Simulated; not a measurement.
# Thickness series of a TaC/SiC/TaN junction, part 5 of 7

Wanted: T(E), the conductance and its decay constant for TaC/SiC/TaN. The lower electrode is TaC rock salt(001), the upper one TaN rock salt(001); the barrier is SiC zinc blende(001) (Si and Si faces). In the first transport cell, after relaxation, the nearest pair of electrode and barrier is Ta–Si at 2.76 Å, at a slant, at the lower face and Ta–Si at 2.85 Å, at a slant, at the upper one. All share a net of side 3.097 Å, which strains the lower electrode by -2.2 %, the upper one by -0.9 % and the barrier by +0.0 %, against typed lattice constants near PBE's. The first steps treat the bulk electrodes alone.

PBE DFT, plane waves, PAW files (the session's first sound run).

So far, transmission at the Fermi level (a spin, zone mean): step 5 (transmission over a wide range of energy) 0.00290; step 6 (53 atoms, atomic planes in the barrier 5, gap between the …) 0.0563; step 7 (55 atoms, atomic planes in the barrier 7, gap between the …) 0.00890. Also channels of the lower lead: step 5 1.31.

### 8. Conductance on a fine mesh, 57 atoms

Level of this step: PBE DFT, plane waves, PAW files; ballistic transmission by layer matching between semi-infinite leads.

System of this step: TaC/SiC/TaN. The cell holds 57 atoms: 16 C, 24 Ta, 5 Si and 12 N. Cell: a = 3.097 Å, b = 3.097 Å, c = 76.874 Å, α = 90.0°, β = 90.0°, γ = 90.0°. Regions: left electrode, 24 atoms (12 C and 12 Ta); barrier, 9 atoms (5 Si and 4 C); right electrode, 24 atoms (12 N and 12 Ta). Vacuum lies along c.

Barrier layers are added or taken out in the middle, and the relaxed faces stay.

Input file input.yaml:

```yaml
crystal:
  lattice:
    - [3.097, 0.0, 0.0]
    - [0.0, 3.097, 0.0]
    - [0.0, 0.0, 76.873670427]
  atoms:
    - { symbol: C, position: [0.5, 0.5, 0.0910584854] }
    - { symbol: Ta, position: [0.0, 0.0, 0.0910584854] }
    - { symbol: C, position: [0.0, 0.0, 0.1203884581] }
    - { symbol: Ta, position: [0.5, 0.5, 0.1203884581] }
    - { symbol: C, position: [0.5, 0.5, 0.1497184308] }
    - { symbol: Ta, position: [0.0, 0.0, 0.1497184308] }
    - { symbol: C, position: [0.0, 0.0, 0.1790484035] }
    - { symbol: Ta, position: [0.5, 0.5, 0.1790484035] }
    - { symbol: C, position: [0.5, 0.5, 0.2083783761] }
    - { symbol: Ta, position: [0.0, 0.0, 0.2083783761] }
    - { symbol: C, position: [0.0, 0.0, 0.2377083488] }
    - { symbol: Ta, position: [0.5, 0.5, 0.2377083488] }
    - { symbol: C, position: [0.5, 0.5, 0.2670383215] }
    - { symbol: Ta, position: [0.0, 0.0, 0.2670383215] }
    - { symbol: C, position: [0.0, 0.0, 0.2963682942] }
    - { symbol: Ta, position: [0.5, 0.5, 0.2963682942] }
    - { symbol: C, position: [0.5, 0.5, 0.3256982668] }
    - { symbol: Ta, position: [0.0, 0.0, 0.3256982668] }
    - { symbol: C, position: [0.0, 0.0, 0.3550282395] }
    - { symbol: Ta, position: [0.5, 0.5, 0.3550282395] }
    - { symbol: C, position: [0.5, 0.5, 0.3843582122] }
    - { symbol: Ta, position: [0.0, 0.0, 0.3843582122] }
    - { symbol: C, position: [0.0, 0.0, 0.4134879076] }
    - { symbol: Ta, position: [0.5, 0.5, 0.4139400322] }
    - { symbol: Si, position: [0.5, 0.0, 0.4436928139] }
    - { symbol: C, position: [0.0, 0.0, 0.4578151857] }
    - { symbol: Si, position: [0.0, 0.5, 0.4719757513] }
    - { symbol: C, position: [0.5, 0.5, 0.4862452626] }
    - { symbol: Si, position: [0.5, 0.0, 0.500473406] }
    - { symbol: C, position: [0.0, 0.0, 0.5147350878] }
    - { symbol: Si, position: [0.0, 0.5, 0.5289355843] }
    - { symbol: C, position: [0.5, 0.5, 0.5431048469] }
    - { symbol: Si, position: [0.5, 0.0, 0.557736385] }
    - { symbol: "N", position: [0.0, 0.0, 0.5945392261] }
    - { symbol: Ta, position: [0.5, 0.5, 0.588933225] }
    - { symbol: "N", position: [0.5, 0.5, 0.6206235322] }
    - { symbol: Ta, position: [0.0, 0.0, 0.6206235322] }
    - { symbol: "N", position: [0.0, 0.0, 0.6494553304] }
    - { symbol: Ta, position: [0.5, 0.5, 0.6494553304] }
    - { symbol: "N", position: [0.5, 0.5, 0.6782871287] }
    - { symbol: Ta, position: [0.0, 0.0, 0.6782871287] }
    - { symbol: "N", position: [0.0, 0.0, 0.7071189269] }
    - { symbol: Ta, position: [0.5, 0.5, 0.7071189269] }
    - { symbol: "N", position: [0.5, 0.5, 0.7359507251] }
    - { symbol: Ta, position: [0.0, 0.0, 0.7359507251] }
    - { symbol: "N", position: [0.0, 0.0, 0.7647825234] }
    - { symbol: Ta, position: [0.5, 0.5, 0.7647825234] }
    - { symbol: "N", position: [0.5, 0.5, 0.7936143216] }
    - { symbol: Ta, position: [0.0, 0.0, 0.7936143216] }
    - { symbol: "N", position: [0.0, 0.0, 0.8224461198] }
    - { symbol: Ta, position: [0.5, 0.5, 0.8224461198] }
    - { symbol: "N", position: [0.5, 0.5, 0.8512779181] }
    - { symbol: Ta, position: [0.0, 0.0, 0.8512779181] }
    - { symbol: "N", position: [0.0, 0.0, 0.8801097163] }
    - { symbol: Ta, position: [0.5, 0.5, 0.8801097163] }
    - { symbol: "N", position: [0.5, 0.5, 0.9089415146] }
    - { symbol: Ta, position: [0.0, 0.0, 0.9089415146] }
kpoints:
  mp_grid: { grid: [10, 10, 1] }
scf:
  occupations: { method: fermi_dirac, width: 0.1 }
  max_iter: 150
hamiltonian:
  xc: pbe
output:
  transmission:
    kmesh: [26, 26]
    e_range: [-0.26, 0.27]
    de: 0.0375
    leads: [[10, 12], [45, 47]]
```

On the command line:

```
dft run input.yaml --threads 4 --pin off --max-ram 12288MiB --backend cpu --events-out ev --progress --plain --runs-dir out
```

Numbers of over 12 decimals in the logs are rounded to 6 here.

Log:

```text
Engine: dft, aarch64-unknown-linux-gnu
Pseudopotentials: kind: paw
Pseudopotential: C, paw, valence charge 4, recommended cutoff 420 eV (normal), C.paw
Pseudopotential: Ta, paw, valence charge 13, recommended cutoff 420 eV (normal), Ta.paw
Pseudopotential: Si, paw, valence charge 4, recommended cutoff 420 eV (normal), Si.paw
Pseudopotential: N, paw, valence charge 5, recommended cutoff 420 eV (normal), N.paw
Functional definition: PBE
  parameter kappa = 0.804
  parameter beta = 0.066725
  exchange = pbe_x(kappa = kappa, mu = beta*pi^2/3)
  correlation = pbe_c(beta = beta)
Crystal: 57 atoms, lattice volume = 737.327 Å³
Basis set: ecut = 420 eV, 14513 PW (Γ)
Bands: 285, of which v1, the nominal top of the filled ones, is band 228 counted from 1 (227 counted from 0)
Symmetry: 4 space group operations
Space group: Pmm2 (ITA 25), of the structure as read, at distance tolerance 9.0e-5 Å
k-points: 36 of 100
Non-local potential: C, projectors of the file, l = 0: 2, l = 1: 2, l = 2: 1
Non-local potential: Ta, projectors of the file, l = 0: 3, l = 1: 2, l = 2: 2, l = 3: 1
Non-local potential: Si, projectors of the file, l = 0: 2, l = 1: 2, l = 2: 2
Non-local potential: N, projectors of the file, l = 0: 2, l = 1: 2, l = 2: 1
PAW form: soft (Blöchl's): semilocal exchange-correlation on the pseudo side does not see the compensation charge
PAW one-centre angular grid: C, 110 points (default); XC on 64 Gauss nodes
PAW one-centre angular grid: Ta, 590 points (default); XC on 64 Gauss nodes
PAW one-centre angular grid: Si, 110 points (default); XC on 64 Gauss nodes
PAW one-centre angular grid: N, 110 points (default); XC on 64 Gauss nodes
Initial density: superposition of atomic densities (neutral atoms: chi_scale 0, normalization atom), corrected by the library's trained network
Initial wavefunctions: pseudopotential atomic-orbital guess
Functional: x = pbe(κ = 0.804, μ = 0.219515), c = pbe(β = 0.066725)
SCF iter   1: F=—  HF=-250207.573166 eV  |F-HF|=—  |Δ(HF+E_count)|=         —  Δρ=8.52e-3  dr2=2.24e2  ethr=1.77e-3  ⟨swp⟩=8.2  Hψ=50346  notcnv=0  defer=96
preconditioner: auto → LDOS  [metal: Δε(μ)=0.013 eV  Ē_g=8.988 eV  σ=0.100 eV  W_gap=0.03  n_scr=208 (ndim 8)  ℏωp=22.2 eV  f_vac=0.139  D(μ)=19.96/eV (n_scr^D=138)  β→1.0]
SCF iter   2: F=—  HF=-250207.195425 eV  |F-HF|=—  |Δ(HF+E_count)|=   3.78e-1  Δρ=2.36e-3  dr2=6.72e-1  ethr=1.77e-3  ⟨swp⟩=2.7  Hψ=13140  notcnv=0  defer=70
SCF iter   3: F=—  HF=-250207.207236 eV  |F-HF|=—  |Δ(HF+E_count)|=   1.18e-2  Δρ=1.96e-3  dr2=1.66e-1  ethr=1.47e-4  ⟨swp⟩=3.3  Hψ=18329  notcnv=0  defer=109
SCF iter   4: F=—  HF=-250207.177552 eV  |F-HF|=—  |Δ(HF+E_count)|=   2.97e-2  Δρ=5.88e-4  dr2=1.71e-2  ethr=3.64e-5  ⟨swp⟩=3.2  Hψ=18948  notcnv=0  defer=89
SCF iter   5: F=—  HF=-250207.175702 eV  |F-HF|=—  |Δ(HF+E_count)|=   1.85e-3  Δρ=1.28e-4  dr2=2.11e-3  ethr=3.76e-6  ⟨swp⟩=2.8  Hψ=15630  notcnv=0  defer=86
SCF iter   6: F=—  HF=-250207.175695 eV  |F-HF|=—  |Δ(HF+E_count)|=   7.37e-6  Δρ=5.21e-5  dr2=1.71e-4  ethr=4.63e-7  ⟨swp⟩=2.3  Hψ=13857  notcnv=0  defer=86
SCF iter   7: F=—  HF=-250207.175692 eV  |F-HF|=—  |Δ(HF+E_count)|=   3.13e-6  Δρ=1.86e-5  dr2=1.88e-5  ethr=3.75e-8  ⟨swp⟩=2.4  Hψ=14678  notcnv=0  defer=86
SCF iter   8: F=—  HF=-250207.176630 eV  |F-HF|=—  |Δ(HF+E_count)|=   9.39e-4  Δρ=6.97e-6  dr2=1.67e-6  ethr=4.12e-9  ⟨swp⟩=2.5  Hψ=15751  notcnv=0  defer=85
SCF iter   9: F=—  HF=-250207.176630 eV  |F-HF|=—  |Δ(HF+E_count)|=   2.79e-8  Δρ=3.26e-6  dr2=4.44e-7  ethr=3.66e-10  ⟨swp⟩=2.9  Hψ=16976  notcnv=0  defer=85
SCF iter  10: F=—  HF=-250207.176630 eV  |F-HF|=—  |Δ(HF+E_count)|=   8.06e-9  Δρ=1.83e-6  dr2=1.63e-7  ethr=9.74e-11  ⟨swp⟩=2.7  Hψ=16216  notcnv=0  defer=85
SCF iter  11: F=-250207.176630 eV  HF=-250207.176630 eV  |F-HF|=2.86e-8  |Δ(HF+E_count)|=   1.63e-9  Δρ=7.43e-7  dr2=3.73e-8  ethr=2.19e-11  ⟨swp⟩=14.9  Hψ=32195  notcnv=0
SCF 1 converged in 11 iterations: F = -250207.176630 eV  dr2 = 3.73e-8
[...]
transmission: 1333 of 13328 steps passed
transmission: 2666 of 13328 steps passed
[...]
transmission: 6664 of 13328 steps passed
WARN: the run was ended behind the SCF: a stop after 6808 completed steps of the transmission. The result of record stands; what else was asked for is given out only as far as it was finished by then, or is formed of that. The run will not end as completed
SCF converged after 11 iterations
Free energy (F): -250207.176630 eV
Harris-Foulkes:  -250207.176630 eV  (|F-HF|=2.86e-8)
Internal energy: -250206.553115 eV  (E = F + TS)
E sigma→0 (E₀):  -250206.864873 eV
Entropy (-TS):   -0.623516 eV (-10.939 meV/atom)
Fermi energy:    15.503196 eV
--- Per-component energies (eV) ---
  E_band       = -3208.754281
  E_kinetic    = 12076.892288
  E_local      = -438202.790768  (includes V_loc(G=0)·N_el)
  E_nonlocal   = 1446.934876
  E_hartree    = 215801.697322
  E_xc         = -7053.353465
  E_vxc        = -7061.205081  (∫ρ·V_xc dr)
  E_paw        = -207204.514935  (= ΣΔE_a)
  E_vpaw       = -3071.988509  (= ΣTr[D̂ρ^β])
  E_aug_tail   = 0.004726  (compensation charges beyond the density's cutoff)
  E_ewald      = 172928.576842
  E_smearing   = -0.623516  (= −TS)
  E_closure    = 0.000000  (closes the sum)
  Σ components = -250207.176630   (vs F -250207.176630, Δ=0.00e0)
--- Band table (eV; the first three rows and the last of 36) ---
  k-point 0: bands = [... 224 lower, 13.8326, 13.8737, 13.8740, 13.8872, 13.9376, 13.9447, 14.0139, 14.1580, ... 53 higher]
  k-point 1: bands = [... 224 lower, 13.8931, 13.9026, 13.9432, 13.9491, 13.9667, 14.0805, 14.2113, 14.2168, ... 53 higher]
  k-point 2: bands = [... 224 lower, 14.5174, 14.5715, 14.6312, 14.6314, 14.7020, 14.7793, 14.8009, 14.8443, ... 53 higher]
  k-point 35: bands = [... 224 lower, 14.2458, 14.2649, 14.3475, 14.7386, 14.7509, 14.8890, 15.1754, 15.2825, ... 53 higher]
Error: SIGTERM received: cancelled by the caller after 6808 completed steps of the transmission, in an analysis behind the self-consistent cycle: that cycle's result was reported, and what else the deck asks for behind it is given out only as far as it was finished by then, or is formed of that: a resume of the run directory makes the rest
```

Wall time 18 min (4 threads of Arm Neoverse V1, shared host); peak memory 7.3 GiB.

The run was cut off at the time limit after its SCF cycle had converged; no result of it is taken.

The program's message: “Error: SIGTERM received: cancelled by the caller after 6808 completed steps of the transmission, in an analysis behind the self-consistent cycle: that cycle's result was reported, and what else the de …”

### 9. Conductance on a fine mesh, 59 atoms

System of this step: TaC/SiC/TaN. The cell holds 59 atoms: 17 C, 24 Ta, 6 Si and 12 N. Its edges and angles: a = 3.097 Å, b = 3.097 Å, c = 79.064 Å, α = 90.0°, β = 90.0°, γ = 90.0°. Regions: left electrode, 24 atoms (12 C and 12 Ta); barrier, 11 atoms (6 Si and 5 C); right electrode, 24 atoms (12 N and 12 Ta). Vacuum lies along c.

Barrier layers are added or taken out in the middle, and the relaxed faces stay.

Input file input.yaml:

```yaml
crystal:
  lattice:
    - [3.097, 0.0, 0.0]
    - [0.0, 3.097, 0.0]
    - [0.0, 0.0, 79.0637878636]
  atoms:
    - { symbol: C, position: [0.5, 0.5, 0.0885361072] }
    - { symbol: Ta, position: [0.0, 0.0, 0.0885361072] }
    - { symbol: C, position: [0.0, 0.0, 0.1170536209] }
    - { symbol: Ta, position: [0.5, 0.5, 0.1170536209] }
    - { symbol: C, position: [0.5, 0.5, 0.1455711346] }
    - { symbol: Ta, position: [0.0, 0.0, 0.1455711346] }
    - { symbol: C, position: [0.0, 0.0, 0.1740886483] }
    - { symbol: Ta, position: [0.5, 0.5, 0.1740886483] }
    - { symbol: C, position: [0.5, 0.5, 0.202606162] }
    - { symbol: Ta, position: [0.0, 0.0, 0.202606162] }
    - { symbol: C, position: [0.0, 0.0, 0.2311236757] }
    - { symbol: Ta, position: [0.5, 0.5, 0.2311236757] }
    - { symbol: C, position: [0.5, 0.5, 0.2596411894] }
    - { symbol: Ta, position: [0.0, 0.0, 0.2596411894] }
    - { symbol: C, position: [0.0, 0.0, 0.2881587031] }
    - { symbol: Ta, position: [0.5, 0.5, 0.2881587031] }
    - { symbol: C, position: [0.5, 0.5, 0.3166762168] }
    - { symbol: Ta, position: [0.0, 0.0, 0.3166762168] }
    - { symbol: C, position: [0.0, 0.0, 0.3451937305] }
    - { symbol: Ta, position: [0.5, 0.5, 0.3451937305] }
    - { symbol: C, position: [0.5, 0.5, 0.3737112442] }
    - { symbol: Ta, position: [0.0, 0.0, 0.3737112442] }
    - { symbol: C, position: [0.0, 0.0, 0.4020340284] }
    - { symbol: Ta, position: [0.5, 0.5, 0.4024736289] }
    - { symbol: Si, position: [0.5, 0.0, 0.4314022395] }
    - { symbol: C, position: [0.0, 0.0, 0.4451334125] }
    - { symbol: Si, position: [0.0, 0.5, 0.4589017215] }
    - { symbol: C, position: [0.5, 0.5, 0.4727759582] }
    - { symbol: Si, position: [0.5, 0.0, 0.4866099729] }
    - { symbol: C, position: [0.0, 0.0, 0.500476597] }
    - { symbol: Si, position: [0.0, 0.5, 0.5143106118] }
    - { symbol: C, position: [0.5, 0.5, 0.5281772359] }
    - { symbol: Si, position: [0.5, 0.0, 0.5419843696] }
    - { symbol: C, position: [0.0, 0.0, 0.5557611345] }
    - { symbol: Si, position: [0.0, 0.5, 0.5699873697] }
    - { symbol: "N", position: [0.5, 0.5, 0.6057707486] }
    - { symbol: Ta, position: [0.0, 0.0, 0.6003200372] }
    - { symbol: "N", position: [0.0, 0.0, 0.6311325027] }
    - { symbol: Ta, position: [0.5, 0.5, 0.6311325027] }
    - { symbol: "N", position: [0.5, 0.5, 0.6591656417] }
    - { symbol: Ta, position: [0.0, 0.0, 0.6591656417] }
    - { symbol: "N", position: [0.0, 0.0, 0.6871987807] }
    - { symbol: Ta, position: [0.5, 0.5, 0.6871987807] }
    - { symbol: "N", position: [0.5, 0.5, 0.7152319197] }
    - { symbol: Ta, position: [0.0, 0.0, 0.7152319197] }
    - { symbol: "N", position: [0.0, 0.0, 0.7432650587] }
    - { symbol: Ta, position: [0.5, 0.5, 0.7432650587] }
    - { symbol: "N", position: [0.5, 0.5, 0.7712981977] }
    - { symbol: Ta, position: [0.0, 0.0, 0.7712981977] }
    - { symbol: "N", position: [0.0, 0.0, 0.7993313368] }
    - { symbol: Ta, position: [0.5, 0.5, 0.7993313368] }
    - { symbol: "N", position: [0.5, 0.5, 0.8273644758] }
    - { symbol: Ta, position: [0.0, 0.0, 0.8273644758] }
    - { symbol: "N", position: [0.0, 0.0, 0.8553976148] }
    - { symbol: Ta, position: [0.5, 0.5, 0.8553976148] }
    - { symbol: "N", position: [0.5, 0.5, 0.8834307538] }
    - { symbol: Ta, position: [0.0, 0.0, 0.8834307538] }
    - { symbol: "N", position: [0.0, 0.0, 0.9114638928] }
    - { symbol: Ta, position: [0.5, 0.5, 0.9114638928] }
kpoints:
  mp_grid: { grid: [10, 10, 1] }
scf:
  occupations: { method: fermi_dirac, width: 0.1 }
  max_iter: 150
hamiltonian:
  xc: pbe
output:
  transmission:
    kmesh: [26, 26]
    e_range: [-0.26, 0.27]
    de: 0.0375
    leads: [[10, 12], [47, 49]]
```

Log:

```text
Engine: dft, aarch64-unknown-linux-gnu
Pseudopotentials: kind: paw
Pseudopotential: C, paw, valence charge 4, recommended cutoff 420 eV (normal), C.paw
Pseudopotential: Ta, paw, valence charge 13, recommended cutoff 420 eV (normal), Ta.paw
Pseudopotential: Si, paw, valence charge 4, recommended cutoff 420 eV (normal), Si.paw
Pseudopotential: N, paw, valence charge 5, recommended cutoff 420 eV (normal), N.paw
Functional definition: PBE
  parameter kappa = 0.804
  parameter beta = 0.066725
  exchange = pbe_x(kappa = kappa, mu = beta*pi^2/3)
  correlation = pbe_c(beta = beta)
Crystal: 59 atoms, lattice volume = 758.333 Å³
Basis set: ecut = 420 eV, 14929 PW (Γ)
Bands: 291, of which v1, the nominal top of the filled ones, is band 232 counted from 1 (231 counted from 0)
Symmetry: 4 space group operations
Space group: Pmm2 (ITA 25), of the structure as read, at distance tolerance 9.1e-5 Å
k-points: 36 of 100
Non-local potential: C, projectors of the file, l = 0: 2, l = 1: 2, l = 2: 1
Non-local potential: Ta, projectors of the file, l = 0: 3, l = 1: 2, l = 2: 2, l = 3: 1
Non-local potential: Si, projectors of the file, l = 0: 2, l = 1: 2, l = 2: 2
Non-local potential: N, projectors of the file, l = 0: 2, l = 1: 2, l = 2: 1
PAW form: soft (Blöchl's): semilocal exchange-correlation on the pseudo side does not see the compensation charge
PAW one-centre angular grid: C, 110 points (default); XC on 64 Gauss nodes
PAW one-centre angular grid: Ta, 590 points (default); XC on 64 Gauss nodes
PAW one-centre angular grid: Si, 110 points (default); XC on 64 Gauss nodes
PAW one-centre angular grid: N, 110 points (default); XC on 64 Gauss nodes
Initial density: superposition of atomic densities (neutral atoms: chi_scale 0, normalization atom), corrected by the library's trained network
Initial wavefunctions: pseudopotential atomic-orbital guess
Functional: x = pbe(κ = 0.804, μ = 0.219515), c = pbe(β = 0.066725)
SCF iter   1: F=—  HF=-251094.717687 eV  |F-HF|=—  |Δ(HF+E_count)|=         —  Δρ=8.27e-3  dr2=2.22e2  ethr=1.77e-3  ⟨swp⟩=8.3  Hψ=50808  notcnv=0  defer=116
preconditioner: auto → LDOS  [metal: Δε(μ)=0.002 eV  Ē_g=9.042 eV  σ=0.100 eV  W_gap=0.00  n_scr=210 (ndim 8)  ℏωp=22.2 eV  f_vac=0.135  D(μ)=19.93/eV (n_scr^D=138)  β→1.0]
SCF iter   2: F=—  HF=-251094.353520 eV  |F-HF|=—  |Δ(HF+E_count)|=   3.64e-1  Δρ=2.33e-3  dr2=6.35e-1  ethr=1.77e-3  ⟨swp⟩=2.8  Hψ=13126  notcnv=0  defer=103
SCF iter   3: F=—  HF=-251094.374603 eV  |F-HF|=—  |Δ(HF+E_count)|=   2.11e-2  Δρ=1.96e-3  dr2=2.21e-1  ethr=1.37e-4  ⟨swp⟩=3.6  Hψ=20247  notcnv=0  defer=137
SCF iter   4: F=—  HF=-251094.338608 eV  |F-HF|=—  |Δ(HF+E_count)|=   3.60e-2  Δρ=5.98e-4  dr2=2.06e-2  ethr=4.77e-5  ⟨swp⟩=3.4  Hψ=20166  notcnv=0  defer=141
SCF iter   5: F=—  HF=-251094.336353 eV  |F-HF|=—  |Δ(HF+E_count)|=   2.25e-3  Δρ=1.42e-4  dr2=2.61e-3  ethr=4.44e-6  ⟨swp⟩=2.9  Hψ=15941  notcnv=0  defer=139
SCF iter   6: F=—  HF=-251094.336346 eV  |F-HF|=—  |Δ(HF+E_count)|=   6.82e-6  Δρ=5.38e-5  dr2=2.69e-4  ethr=5.62e-7  ⟨swp⟩=2.1  Hψ=14052  notcnv=0  defer=139
SCF iter   7: F=—  HF=-251094.336345 eV  |F-HF|=—  |Δ(HF+E_count)|=   1.52e-6  Δρ=1.98e-5  dr2=3.17e-5  ethr=5.80e-8  ⟨swp⟩=2.2  Hψ=14296  notcnv=0  defer=139
SCF iter   8: F=—  HF=-251094.337276 eV  |F-HF|=—  |Δ(HF+E_count)|=   9.31e-4  Δρ=1.24e-5  dr2=6.13e-6  ethr=6.83e-9  ⟨swp⟩=2.5  Hψ=15952  notcnv=0  defer=132
SCF iter   9: F=—  HF=-251094.337276 eV  |F-HF|=—  |Δ(HF+E_count)|=   6.10e-7  Δρ=5.13e-6  dr2=1.21e-6  ethr=1.32e-9  ⟨swp⟩=3.0  Hψ=16496  notcnv=0  defer=132
SCF iter  10: F=—  HF=-251094.337276 eV  |F-HF|=—  |Δ(HF+E_count)|=  2.62e-10  Δρ=2.09e-6  dr2=2.92e-7  ethr=2.61e-10  ⟨swp⟩=2.4  Hψ=14964  notcnv=0  defer=132
SCF iter  11: F=-251094.337275 eV  HF=-251094.337276 eV  |F-HF|=5.40e-8  |Δ(HF+E_count)|=   2.13e-8  Δρ=1.14e-6  dr2=7.64e-8  ethr=2.16e-11  ⟨swp⟩=15.7  Hψ=34118  notcnv=0
SCF 1 converged in 11 iterations: F = -251094.337275 eV  dr2 = 7.64e-8
[...]
transmission: 1412 of 14112 steps passed
WARN: the run was ended behind the SCF: a stop after 1656 completed steps of the transmission. The result of record stands; what else was asked for is given out only as far as it was finished by then, or is formed of that. The run will not end as completed
SCF converged after 11 iterations
Free energy (F): -251094.337275 eV
Harris-Foulkes:  -251094.337276 eV  (|F-HF|=5.40e-8)
Internal energy: -251093.713278 eV  (E = F + TS)
E sigma→0 (E₀):  -251094.025277 eV
Entropy (-TS):   -0.623997 eV (-10.576 meV/atom)
Fermi energy:    15.362318 eV
--- Per-component energies (eV) ---
  E_band       = -3205.976445
  E_kinetic    = 12211.790875
  E_local      = -437212.426729  (includes V_loc(G=0)·N_el)
  E_nonlocal   = 1498.596832
  E_hartree    = 215273.698826
  E_xc         = -7158.585034
  E_vxc        = -7170.221736  (∫ρ·V_xc dr)
  E_paw        = -207816.534338  (= ΣΔE_a)
  E_vpaw       = -3081.127695  (= ΣTr[D̂ρ^β])
  E_aug_tail   = 0.004759  (compensation charges beyond the density's cutoff)
  E_ewald      = 172109.741530
  E_smearing   = -0.623997  (= −TS)
  E_closure    = 0.000000  (closes the sum)
  Σ components = -251094.337275   (vs F -251094.337275, Δ=0.00e0)
--- Band table (eV; the first three rows and the last of 36) ---
  k-point 0: bands = [... 228 lower, 13.7327, 13.7489, 13.7934, 13.8037, 13.8412, 13.8437, 13.9151, 14.0174, ... 55 higher]
  k-point 1: bands = [... 228 lower, 13.7524, 13.8025, 13.8243, 13.8602, 13.8731, 13.9401, 14.0705, 14.0775, ... 55 higher]
  k-point 2: bands = [... 228 lower, 14.3765, 14.4306, 14.4903, 14.4908, 14.5611, 14.6384, 14.6601, 14.7034, ... 55 higher]
  k-point 35: bands = [... 228 lower, 14.1050, 14.1241, 14.2067, 14.5976, 14.6110, 14.7482, 15.0346, 15.1418, ... 55 higher]
Error: SIGTERM received: cancelled by the caller after 1656 completed steps of the transmission, in an analysis behind the self-consistent cycle: that cycle's result was reported, and what else the deck asks for behind it is given out only as far as it was finished by then, or is formed of that: a resume of the run directory makes the rest
```

Wall time 14 min (4 threads); peak memory 7.6 GiB.

The run was cut off at the time limit after its SCF cycle had converged; no result of it is taken.

The program's message: “Error: SIGTERM received: cancelled by the caller after 1656 completed steps of the transmission, in an analysis behind the self-consistent cycle: that cycle's result was reported, and what else the de …”

(Continued in part 6 of 7.)

[Logs are printed without paths, hosts, clocks, repeated set-up lines and the standing remarks that a program may print on its own settings, such as how far it seeks lower states.]

[Hosts, paths, dates, database ids (printed as entryN), source tags and the programs' standing remarks are cut or masked in the printed files.]
